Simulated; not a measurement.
## Pt-Pd-Pd-Pd-Pt stack of (111) layers: lattice stability ahead of a resistivity run

The plan: relax Pt-Pd-Pd-Pd-Pt stack of (111) layers, check its phonons, and, if the lattice is stable, compute its Eliashberg function and ρ(T).

Calculated with an electronic-structure code; DFT LDA, scalar-relativistic, plane waves, PAW; PAW set soft_1.

### 1. Starting point

The cell holds 5 atoms: 2 Pt and 3 Pd. Cell: a = 2.751 Å, b = 2.751 Å, c = 19.984 Å, α = 90.0°, β = 90.0°, γ = 120.0°. Vacuum lies along c.

### 2. Relaxing cell and atoms

Lattice constant and positions set the bands and the force constants, so the cell is relaxed first.

input.yaml

```yaml
crystal:
  lattice:
    - [2.75065, 0.0, 0.0]
    - [-1.37532, 2.38213, 0.0]
    - [0.0, 0.0, 19.98357]
  atoms:
    - { symbol: Pt, position: [0.0, 0.0, 0.2752261] }
    - { symbol: Pd, position: [0.33333333, 0.66666667, 0.38761305] }
    - { symbol: Pd, position: [0.66666667, 0.33333333, 0.5] }
    - { symbol: Pd, position: [0.0, 0.0, 0.61238695] }
    - { symbol: Pt, position: [0.33333333, 0.66666667, 0.7247739] }
  periodic: [true, true, false]
kpoints:
  mp_grid: { grid: [12, 12, 1] }
hamiltonian:
  xc: lda
  pseudopotentials: { kind: paw, paw: { folder: soft_1 }, xc_functional: pbe }
scf:
  occupations: { method: gaussian, width: 0.1 }
output:
  forces: true
  stress: true
  eigenvalues: true
relax:
  adjacent_minimum: "off"
  f_tol: 0.005
  max_steps: 80
  cell: { stress_2d_tol: 0.02 }
```

Launch:

```sh
dft run input.yaml --threads 4 --pin off --max-ram 12288MiB --backend cpu --events-out ev --progress --plain --runs-dir out
```

Numbers of over 12 decimals in the logs are rounded to 6 here.

Log:

```text
Warning: crystal.periodic: the lattice vector that does not repeat stood 0.000° off the slab's normal, 19.984 Å along it as the deck builds it. The run solves the slab on a vector along the normal, 41.767 Å long, with every atom where it was (on the deck's vector they left 11.00 Å outside them, and the widest stretch free of ions among them is 2.25 Å). A fractional position that the run reports is one of the run's ce [...]
crystal.periodic: the lattice vector that does not repeat stood 0.000° off the slab's normal, 19.984 Å along it as the deck builds it. The run solves the slab on a vector along the normal, 41.767 Å long, with every atom where it was (on the deck's vector they left 11.00 Å outside them, and the widest stretch free of ions among them is 2.25 Å). A fractional position that the run reports is one of the run's cell, which [...]
Engine: dft, aarch64-unknown-linux-gnu
Pseudopotentials: kind: paw
Pseudopotential: Pt, paw, valence charge 18, recommended cutoff 420 eV (normal), soft_1/Pt.paw
Pseudopotential: Pd, paw, valence charge 18, recommended cutoff 420 eV (normal), soft_1/Pd.paw
Functional definition: SPW92
  exchange = slater_x
  correlation = pw_c
Crystal: 5 atoms, lattice volume = 273.675 Å³
Basis set: ecut = 420 eV, 5353 PW (Γ)
Bands: 54, of which v1, the nominal top of the filled ones, is band 45 counted from 1 (44 counted from 0)
Symmetry: 12 space group operations
Space group: P-3m1 (ITA 164), of the structure as read, at distance tolerance 6.5e-5 Å
k-points: 19 of 144
Non-local potential: Pt, projectors of the file, l = 0: 3, l = 1: 2, l = 2: 2, l = 3: 1
Non-local potential: Pd, projectors of the file, l = 0: 2, l = 1: 2, l = 2: 2, l = 3: 1
PAW form: soft (Blöchl's): semilocal exchange-correlation on the pseudo side does not see the compensation charge
PAW frozen core: Pt, regenerated for the run's functional, and the local potential with it (the file was generated under x = pbe(κ = 0.804, μ = 0.219515), c = pbe(β = 0.066725))
PAW frozen core: Pd, regenerated for the run's functional, and the local potential with it (the file was generated under x = pbe(κ = 0.804, μ = 0.219515), c = pbe(β = 0.066725))
PAW one-centre angular grid: Pt, 590 points (default); XC on 64 Gauss nodes
PAW one-centre angular grid: Pd, 590 points (default); XC on 64 Gauss nodes
Initial density: superposition of atomic densities (neutral atoms: chi_scale 0, normalization atom)
Initial wavefunctions: pseudopotential atomic-orbital guess
Functional: x = slater, c = lda
SCF iter   1: F=—  HF=-45033.300839 eV  |F-HF|=—  |Δ(HF+E_count)|=         —  Δρ=1.16e-1  dr2=1.47e2  ethr=3.10e-3  ⟨swp⟩=19.6  Hψ=8057  notcnv=0  defer=6
preconditioner: auto → LDOS  [metal: Δε(μ)=0.020 eV  Ē_g=7.020 eV  σ=0.100 eV  W_gap=0.11  n_scr=30 (ndim 8)  ℏωp=15.9 eV  f_vac=0.695  D(μ)=8.04/eV (n_scr^D=30)  β→1.0]
SCF iter   2: F=—  HF=-45031.249403 eV  |F-HF|=—  |Δ(HF+E_count)|=    2.05e0  Δρ=9.06e-2  dr2=2.54e1  ethr=3.10e-3  ⟨swp⟩=4.7  Hψ=3261  notcnv=0  defer=38
SCF iter   3: F=—  HF=-45025.107737 eV  |F-HF|=—  |Δ(HF+E_count)|=    6.14e0  Δρ=2.03e-2  dr2=4.81e0  ethr=3.10e-3  ⟨swp⟩=3.3  Hψ=2836  notcnv=0  defer=53
SCF iter   4: F=—  HF=-45024.995132 eV  |F-HF|=—  |Δ(HF+E_count)|=   1.13e-1  Δρ=7.20e-3  dr2=1.39e0  ethr=3.10e-3  ⟨swp⟩=3.5  Hψ=1822  notcnv=0  defer=46
SCF iter   5: F=—  HF=-45024.920379 eV  |F-HF|=—  |Δ(HF+E_count)|=   7.48e-2  Δρ=2.65e-3  dr2=3.01e-2  ethr=1.55e-3  ⟨swp⟩=3.3  Hψ=1494  notcnv=0  defer=45
SCF iter   6: F=—  HF=-45024.933176 eV  |F-HF|=—  |Δ(HF+E_count)|=   1.28e-2  Δρ=1.36e-3  dr2=1.07e-2  ethr=3.34e-5  ⟨swp⟩=3.6  Hψ=2529  notcnv=0  defer=45
SCF iter   7: F=—  HF=-45024.931885 eV  |F-HF|=—  |Δ(HF+E_count)|=   1.29e-3  Δρ=6.44e-4  dr2=2.73e-3  ethr=1.19e-5  ⟨swp⟩=2.7  Hψ=1750  notcnv=0  defer=45
SCF iter   8: F=—  HF=-45024.931562 eV  |F-HF|=—  |Δ(HF+E_count)|=   3.23e-4  Δρ=2.43e-4  dr2=4.43e-4  ethr=3.03e-6  ⟨swp⟩=2.7  Hψ=1850  notcnv=0  defer=47
SCF iter   9: F=—  HF=-45024.931561 eV  |F-HF|=—  |Δ(HF+E_count)|=   8.15e-7  Δρ=1.38e-4  dr2=9.80e-5  ethr=4.93e-7  ⟨swp⟩=3.0  Hψ=2023  notcnv=0  defer=47
SCF iter  10: F=—  HF=-45024.931836 eV  |F-HF|=—  |Δ(HF+E_count)|=   2.75e-4  Δρ=5.27e-5  dr2=3.06e-5  ethr=1.09e-7  ⟨swp⟩=3.1  Hψ=1855  notcnv=0  defer=47
SCF iter  11: F=—  HF=-45024.931834 eV  |F-HF|=—  |Δ(HF+E_count)|=   2.16e-6  Δρ=3.05e-5  dr2=4.38e-6  ethr=3.39e-8  ⟨swp⟩=3.3  Hψ=1940  notcnv=0  defer=47
SCF iter  12: F=—  HF=-45024.931834 eV  |F-HF|=—  |Δ(HF+E_count)|=   2.10e-7  Δρ=1.04e-5  dr2=8.08e-7  ethr=4.87e-9  ⟨swp⟩=3.4  Hψ=2040  notcnv=0  defer=47
SCF iter  13: F=—  HF=-45024.931835 eV  |F-HF|=—  |Δ(HF+E_count)|=   3.10e-7  Δρ=4.34e-6  dr2=1.84e-7  ethr=8.97e-10  ⟨swp⟩=2.8  Hψ=1791  notcnv=0  defer=47
SCF iter  14: F=-45024.931835 eV  HF=-45024.931835 eV  |F-HF|=3.33e-8  |Δ(HF+E_count)|=   8.12e-8  Δρ=2.19e-6  dr2=3.97e-8  ethr=1.11e-10  ⟨swp⟩=26.2  Hψ=7173  notcnv=0
SCF 1 converged in 14 iterations: F = -45024.931835 eV  dr2 = 3.97e-8
  greatest PAW one-centre occupation: 1.000 electrons in one spin orbital (limit 2), on the Pt atom at site 4 (counted from 0), in its partial waves of l = 0
relax step   1: F+E_penalty+E_count = -45024.93183457 eV  Δ(F+E_penalty+E_count) = +0.000e0 eV  max|allowed force component| = 2.513e-1 eV/Å  Δτ_max = 0.0000 Å  P = -17.162 N/m  Ω = 273.675 Å³  fix = [c, alpha, beta]  reactions: c -0.000 N/m  (14 SCF iters, dr2 threshold 1.00e-7 eV, accepted)
Crystal: 5 atoms, lattice volume = 249.144 Å³
Basis set: ecut = 420 eV, 4993 PW (Γ)
Initial density: handed on by an earlier stage of this run
Initial wavefunctions: those handed on with the density
iter 1 solved again at ethr=1.88e-3 eV; its pass at ethr=3.10e-3 eV (dr2=1.69e0 eV) is discarded
SCF iter   1: F=—  HF=-45025.003083 eV  |F-HF|=—  |Δ(HF+E_count)|=         —  Δρ=1.19e-2  dr2=1.73e0  ethr=1.88e-3  ⟨swp⟩=2.4  Hψ=7390  notcnv=0
preconditioner: auto → LDOS  [metal: Δε(μ)=0.035 eV  Ē_g=8.236 eV  σ=0.100 eV  W_gap=0.19  n_scr=30 (ndim 8)  ℏωp=16.6 eV  f_vac=0.698  D(μ)=10.61/eV (n_scr^D=54)  β→1.0]
SCF iter   2: F=—  HF=-45024.971095 eV  |F-HF|=—  |Δ(HF+E_count)|=   3.20e-2  Δρ=8.06e-3  dr2=2.70e-1  ethr=1.88e-3  ⟨swp⟩=3.6  Hψ=1955  notcnv=0
SCF iter   3: F=—  HF=-45024.945982 eV  |F-HF|=—  |Δ(HF+E_count)|=   2.51e-2  Δρ=3.93e-3  dr2=3.00e-1  ethr=3.01e-4  ⟨swp⟩=3.7  Hψ=2556  notcnv=0  defer=9
SCF iter   4: F=—  HF=-45024.927632 eV  |F-HF|=—  |Δ(HF+E_count)|=   1.84e-2  Δρ=2.06e-3  dr2=4.66e-2  ethr=3.01e-4  ⟨swp⟩=2.6  Hψ=1817  notcnv=0  defer=21
[...]
SCF iter  18: F=-45025.131545 eV  HF=-45025.131545 eV  |F-HF|=5.82e-11  |Δ(HF+E_count)|=  5.82e-11  Δρ=4.26e-9  dr2=1.09e-13  ethr=1.00e-12  ⟨swp⟩=6.1  Hψ=5137  notcnv=0
SCF 3 converged in 18 iterations: F = -45025.131545 eV  dr2 = 1.09e-13
relax step   3: F+E_penalty+E_count = -45025.13154517 eV  Δ(F+E_penalty+E_count) = -1.997e-1 eV  max|allowed force component| = 3.434e-2 eV/Å  Δτ_max = 0.0247 Å  P = -3.010 N/m  Ω = 261.550 Å³  energy of the carried Pulay correction = +7.304e-4 eV  fix = [c, alpha, beta]  reactions: c -0.000 N/m  (18 SCF iters, accepted)
[...]
relax step   4: F+E_penalty+E_count = -45025.13769812 eV  Δ(F+E_penalty+E_count) = -6.153e-3 eV  max|allowed force component| = 2.223e-2 eV/Å  Δτ_max = 0.0294 Å  P = -0.930 N/m  Ω = 259.301 Å³  energy of the carried Pulay correction = +8.696e-4 eV  fix = [c, alpha, beta]  reactions: c -0.000 N/m  (10 SCF iters, dr2 threshold 5.00e-7 eV, accepted)
[...]
relax step   5: F+E_penalty+E_count = -45025.13822041 eV  Δ(F+E_penalty+E_count) = -5.223e-4 eV  max|allowed force component| = 2.741e-3 eV/Å  Δτ_max = 0.0038 Å  P = -0.005 N/m  Ω = 258.765 Å³  energy of the carried Pulay correction = +9.029e-4 eV  fix = [c, alpha, beta]  reactions: c -0.000 N/m  (7 SCF iters, dr2 threshold 5.00e-7 eV, accepted)
[...]
relax step   6: F+E_penalty+E_count = -45025.13698249 eV  Δ(F+E_penalty+E_count) = +1.238e-3 eV  max|allowed force component| = 2.666e-3 eV/Å  Δτ_max = 0.0000 Å  P = +0.027 N/m  Ω = 258.765 Å³  fix = [c, alpha, beta]  reactions: c +0.000 N/m  stress off target by 2.69e-2 N/m on what of the cell is left free  SCF on the basis re-selected at this cell (its energy is not comparable with the rows above)  (13 SCF iters)
[...]
relax step   7: F+E_penalty+E_count = -45025.13698187 eV  Δ(F+E_penalty+E_count) = +6.231e-7 eV  max|allowed force component| = 8.803e-4 eV/Å  Δτ_max = 0.0005 Å  P = +0.003 N/m  Ω = 258.793 Å³  energy of the carried Pulay correction = -1.999e-6 eV  fix = [c, alpha, beta]  reactions: c +0.000 N/m  (9 SCF iters, dr2 threshold 5.01e-10 eV, accepted)
iter 1 solved again at ethr=1.82e-7 eV; its pass at ethr=3.10e-3 eV (dr2=1.64e-4 eV) is discarded
SCF iter   1: F=—  HF=-45025.136717 eV  |F-HF|=—  |Δ(HF+E_count)|=         —  Δρ=1.94e-6  dr2=8.61e-9  ethr=1.82e-7  ⟨swp⟩=7.2  Hψ=14098  notcnv=0
eigensolver tolerance schedule: the retry pair's looser diagonalisation over-reported the residual by 19064.39 of it (diagonalisation noise at an unbounded share of the residual, at the tolerance the schedule requests for it); recorded, not acted on — ethr = c·dr2/N_el stays at c = 1.0e-1
SCF iter   2: F=—  HF=-45025.136983 eV  |F-HF|=—  |Δ(HF+E_count)|=   2.67e-4  Δρ=2.74e-6  dr2=1.22e-8  ethr=9.57e-12  ⟨swp⟩=7.6  Hψ=5234  notcnv=0
SCF iter   3: F=—  HF=-45025.136983 eV  |F-HF|=—  |Δ(HF+E_count)|=   3.67e-9  Δρ=9.94e-7  dr2=1.36e-9  ethr=9.57e-12  ⟨swp⟩=3.0  Hψ=2093  notcnv=0
SCF iter   4: F=—  HF=-45025.136983 eV  |F-HF|=—  |Δ(HF+E_count)|=  5.53e-10  Δρ=5.77e-7  dr2=5.71e-10  ethr=1.51e-12  ⟨swp⟩=2.6  Hψ=2095  notcnv=0
SCF iter   5: F=—  HF=-45025.136983 eV  |F-HF|=—  |Δ(HF+E_count)|=  4.37e-11  Δρ=3.52e-7  dr2=2.10e-10  ethr=1.00e-12  ⟨swp⟩=2.2  Hψ=1498  notcnv=0
SCF iter   6: F=—  HF=-45025.136983 eV  |F-HF|=—  |Δ(HF+E_count)|=  1.16e-10  Δρ=2.65e-7  dr2=1.37e-10  ethr=1.00e-12  ⟨swp⟩=1.3  Hψ=1172  notcnv=0
SCF iter   7: F=—  HF=-45025.136983 eV  |F-HF|=—  |Δ(HF+E_count)|=  2.33e-10  Δρ=2.04e-7  dr2=8.34e-11  ethr=1.00e-12  ⟨swp⟩=1.3  Hψ=1120  notcnv=0
SCF iter   8: F=—  HF=-45025.136983 eV  |F-HF|=—  |Δ(HF+E_count)|=  2.47e-10  Δρ=1.36e-7  dr2=3.74e-11  ethr=1.00e-12  ⟨swp⟩=1.2  Hψ=1132  notcnv=0
SCF iter   9: F=—  HF=-45025.136983 eV  |F-HF|=—  |Δ(HF+E_count)|=  3.49e-10  Δρ=1.11e-7  dr2=2.46e-11  ethr=1.00e-12  ⟨swp⟩=1.2  Hψ=1073  notcnv=0
SCF iter  10: F=-45025.136983 eV  HF=-45025.136983 eV  |F-HF|=2.40e-10  |Δ(HF+E_count)|=  9.46e-11  Δρ=1.90e-8  dr2=7.21e-13  ethr=1.00e-12  ⟨swp⟩=13.8  Hψ=7859  notcnv=0
SCF 8 converged in 10 iterations: F = -45025.136983 eV  dr2 = 7.21e-13
relax step   8: F+E_penalty+E_count = -45025.13698319 eV  Δ(F+E_penalty+E_count) = -1.326e-6 eV  max|allowed force component| = 8.809e-4 eV/Å  Δτ_max = 0.0000 Å  P = +0.003 N/m  Ω = 258.793 Å³  fix = [c, alpha, beta]  reactions: c +0.000 N/m  stress off target by 3.02e-3 N/m on what of the cell is left free  SCF on the basis re-selected at this cell (its energy is not comparable with the rows above)  (10 SCF iters)
basis re-selected at this cell: Δ(F+E_penalty+E_count) = -1.326e-6 eV, ΔP = -0.000 N/m vs the last step (what re-selecting the basis moved, of the pressure what is left beyond the Pulay correction that the steps carried, after the strain that the cell walked since its last selection, with what the two solves' SCF thresholds leave and, on support functions, any second-order correction that the steps lacked; it is no m [...]
SCF converged after 10 iterations
Free energy (F): -45025.136983 eV
Harris-Foulkes:  -45025.136983 eV  (|F-HF|=2.40e-10)
Internal energy: -45025.078636 eV  (E = F + TS)
E sigma→0 (E₀):  -45025.107810 eV
Entropy (-TS):   -0.058347 eV (-11.669 meV/atom)
Fermi energy:    -6.068150 eV
--- Per-component energies (eV) ---
  E_band       = -3120.777927
  E_kinetic    = 2542.666723
  E_local      = -805649.466664  (includes V_loc(G=0)·N_el)
  E_nonlocal   = 1551.293247
  E_hartree    = 400718.649390
  E_xc         = -876.448007
  E_vxc        = -1068.524783  (∫ρ·V_xc dr)
  E_paw        = -29462.642320  (= ΣΔE_a)
  E_vpaw       = -1934.048064  (= ΣTr[D̂ρ^β])
  E_aug_tail   = 0.002746  (compensation charges beyond the density's cutoff)
  E_ewald      = 386147.896231
  E_core_change = 2.970019  (= ΣΔE_core)
  E_smearing   = -0.058347  (= −TS)
  E_closure    = -0.000000  (closes the sum)
  Σ components = -45025.136983   (vs F -45025.136983, Δ=0.00e0)
--- Forces (eV/Å), atoms counted from 1 ---
  atom   1  Pt    -0.00000000     0.00000000    -0.00051657
  atom   2  Pd     0.00000000    -0.00000000     0.00088093
  atom   3  Pd    -0.00000000     0.00000000     0.00000000
  atom   4  Pd    -0.00000000     0.00000000    -0.00088093
  atom   5  Pt     0.00000000    -0.00000000     0.00051657
  max |Σ_I F_I| component: 8.10e-18 eV/Å
--- 2D stress c σ (N/m, compression-positive) ---
        0.003018      -0.000000      -0.000000
        0.000000       0.003018       0.000000
       -0.000000       0.000000       0.000000
  P = ½ c Tr σ = 0.0030 N/m
--- Band table (eV; the first three rows and the last of 19) ---
  k-point 0: bands = [... 41 lower, -7.3161, -7.3161, -6.8082, -6.8082, -6.1825, -6.1825, -6.1383, -6.0300, ... 5 higher]
  k-point 1: bands = [... 41 lower, -7.3040, -7.2673, -7.1769, -6.9659, -6.8156, -6.3064, -6.1984, -6.0334, ... 5 higher]
  k-point 2: bands = [... 41 lower, -7.7865, -7.6151, -7.3350, -6.8925, -6.8446, -6.2434, -6.0405, -5.5339, ... 5 higher]
  k-point 18: bands = [... 41 lower, -6.5753, -6.4222, -6.3137, -6.3137, -0.2596, -0.2596, 0.7416, 1.1089, ... 5 higher]
  ° read free of the cell's end (the report's vacuum.weakly_bound_levels)
--- Relaxed structure (6 steps of the walk, 5 accepted, 2 SCFs on fresh bases) ---
  F+E_penalty+E_count = -45025.13698319 eV   max|allowed force component| = 8.809e-4 eV/Å   (the final SCF, on the basis selected at the relaxed cell)
  cell:  # Å, volume = 258.7928 Å³
    - [2.674813, -2.8071635400489105e-6, 0]
    - [-1.337404, 2.316457, 0]
    - [0, 0, 41.767139859292]
  atoms:
    - { symbol: Pt, position: [-1.628327120589895e-17, -3.7932620623336086e-17, 0.131241] }
    - { symbol: Pd, position: [0.333333, 0.666667, 0.185789] }
    - { symbol: Pd, position: [0.666667, 0.333333, 0.239226] }
    - { symbol: Pd, position: [-1.6283271132793604e-17, -3.7932620477125395e-17, 0.292663] }
    - { symbol: Pt, position: [0.333333, 0.666667, 0.347211] }
```

Run time: 51 s. Hardware: 4 threads of Arm Neoverse V1, shared host; peak memory 0.72 GiB; 3.3 min of CPU time.

Relaxation path:

```csv
step,energy less that of the first step (eV),largest force component (eV/Å),volume (Å³)
1,0.0000,0.2513,273.68
2,0.0058,0.6117,249.14
3,-0.1997,0.0343,261.55
4,-0.2059,0.0222,259.30
5,-0.2064,0.0027,258.77
6*,-0.2051,0.0027,258.77
7,-0.2051,0.0009,258.79
8*,-0.2051,0.0009,258.79
```

Relaxation steps marked * repeat the geometry before them on a plane-wave basis chosen anew for their cell, so energy and pressure can jump there. Relaxation step 2 was tried and not accepted.

The run keeps the 12 symmetry operations that it works with, so distortions that break them were not tested.

```csv
cell as run,before,after,change
a (Å),2.751,2.675,-2.8 %
b (Å),2.751,2.675,-2.8 %
```

The atoms that moved most (Å, along periodic axes as changes of fractional coordinates times the final cell, across vacuum about the mean position):

```
atom     dx     dy      dz  length
 Pt5  0.000  0.000   0.018   0.018
 Pt1  0.000  0.000  -0.018   0.018
 Pd2  0.000  0.000   0.014   0.014
 Pd4  0.000  0.000  -0.014   0.014
```

The relaxed structure:

```xyz
5
Lattice="2.6748 0.0000 0.0000 -1.3374 2.3165 0.0000 0.0000 0.0000 41.7671" Properties=species:S:1:pos:R:3
Pt    0.0000    0.0000    5.4816
Pd    0.0000    1.5443    7.7599
Pd    1.3374    0.7722    9.9918
Pd    0.0000    0.0000   12.2237
Pt    0.0000    1.5443   14.5020
```

Numbers from this step:

```yaml
metallic_on_mesh: yes
gap_on_the_k_mesh: 0 eV
```

The relaxation ends with a largest force component of 8.8e-4 eV/Å.

### 3. Relaxing tightly for phonons

Phonons are second derivatives about the minimum, so the remaining forces must be small: the thresholds are tightened.

input.yaml, the sections that differ from step 2:

```yaml
crystal:
  lattice:
    - [2.6748129526, -2.8072e-06, 0.0]
    - [-1.3374040452, 2.3164573709, 0.0]
    - [0.0, 0.0, 41.7671398593]
  atoms:
    - { symbol: Pt, position: [0.0, 0.0, 0.1312408051] }
    - { symbol: Pd, position: [0.3333333333, 0.6666666667, 0.1857885328] }
    - { symbol: Pd, position: [0.6666666667, 0.3333333333, 0.2392259808] }
    - { symbol: Pd, position: [0.0, 0.0, 0.2926634289] }
    - { symbol: Pt, position: [0.3333333333, 0.6666666667, 0.3472111566] }
  periodic: [true, true, false]
scf:
  occupations: { method: methfessel_paxton, width: 0.2 }
relax:
  adjacent_minimum: "off"
  f_tol: 0.001
  max_steps: 60
  cell: { stress_2d_tol: 0.002 }
# kpoints, hamiltonian, output: as in step 2
```

Log:

```text
[the first part of the log is left out]
  E_smearing   = -0.023366  (= −TS)
  E_closure    = -0.000000  (closes the sum)
  Σ components = -45025.112625   (vs F -45025.112625, Δ=0.00e0)
--- Forces (eV/Å), atoms counted from 1 ---
  atom   1  Pt     0.00000000    -0.00000000     0.00001502
  atom   2  Pd     0.00000000     0.00000000     0.00006804
  atom   3  Pd     0.00000000    -0.00000000     0.00000000
  atom   4  Pd    -0.00000000    -0.00000000    -0.00006804
  atom   5  Pt     0.00000000     0.00000000    -0.00001502
[...]
° read free of the cell's end (the report's vacuum.weakly_bound_levels)
--- Relaxed structure (4 steps of the walk, 4 accepted, 1 SCFs on fresh bases) ---
[...]
cell:  # Å, volume = 258.8047 Å³
    - [2.674875, -2.8072609373287494e-6, 0]
    - [-1.337435, 2.316511, 0]
    - [0, 0, 41.7671398593]
  atoms:
    - { symbol: Pt, position: [-1.850371706469965e-18, -4.699944137567981e-17, 0.131266] }
    - { symbol: Pd, position: [0.333333, 0.666667, 0.185800] }
    - { symbol: Pd, position: [0.666667, 0.333333, 0.239226] }
[...]
- { symbol: Pt, position: [0.333333, 0.666667, 0.347186] }
[key lines of the parts left out:]
P = ½ c Tr σ = 0.0007 N/m
```

It took 31 s on 4 threads; peak memory 0.73 GiB; 2 min of CPU time.

Little changed from the start: no atom moved by 0.005 Å and no cell edge by 0.1 %.

(Part 1 of 3 ends here.)

[Logs are printed without paths, hosts, clocks, repeated set-up lines and the standing remarks that a program may print on its own settings, such as how far it seeks lower states.]

[Hosts, paths, dates, database ids (printed as entryN), source tags and the programs' standing remarks are cut or masked in the printed files.]
